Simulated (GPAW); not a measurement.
# Calculated records

Some values are withheld and marked by numbers in brackets.

Screening of a field by 1T-NiSTe monolayer. The cell holds 3 atoms: 1 Te, 1 Ni and 1 S. Its edges and angles: a = 3.566 Å, b = 3.566 Å, c = 18.542 Å, α = 90.0°, β = 90.0°, γ = 120.0°. Vacuum lies along c. The calculation used GPAW, PAW setups; slab in vacuum (and 2 further levels or steps) in GPAW 26.7.0, with mode pw, cutoff 400 eV, PBE, k mesh (9, 9), fermi-dirac smearing, smearing width 0.05 eV, nbands 160, dipole on, probe 5.8 Å, vac 8 Å in one of its runs. The work function, upper and lower face is 5.818 and 4.355 eV. The dipole along the normal is -0.0893 e Å. The induced dipole per field is [1] and the out-of-plane polarisability per area, α/(ε0 A) is 5.06 Å. It took 9 runs, 27 min in all on 1 thread of Arm Neoverse V1, shared host (the runs of this entry). This run has no spin polarisation, although Ni can carry a moment. The relaxation of atoms and cell ran in a fully periodic cell without the dipole layer, so the atoms of this polar layer felt a small spurious field. The runs had no spin polarisation, so a magnetic state, which thin layers of d-metal atoms can have, wasn't tested. The layer's cell and atoms come from the relaxation; spin-orbit coupling and temperature are left out.

```
Te Ni S
1.0
     3.56635    0.00000    0.00000
    -1.78318    3.08855    0.00000
     0.00000    0.00000   18.54170
Te Ni S
1 1 1
Direct
  0.66667 0.33333 0.43146
  0.00000 0.00000 0.51018
  0.33333 0.66667 0.56854
```

**Question.** What are the withheld values?

[1] induced dipole per field (1T-NiSTe monolayer): 0.308 e Å per V/Å. The field induces 0.308 e Å per V/Å, a polarisable thickness α/(ε0 A) of 5.06 Å beside 2.54 Å between the outermost nuclei. A perfect conductor would give the distance between its two image planes; a dielectric of thickness t gives t(1 - 1/ε).

[Logs are printed without paths, hosts, clocks, repeated set-up lines and the standing remarks that a program may print on its own settings, such as how far it seeks lower states.]

[Hosts, paths, dates, database ids (printed as entryN), source tags and the programs' standing remarks are cut or masked in the printed files.]
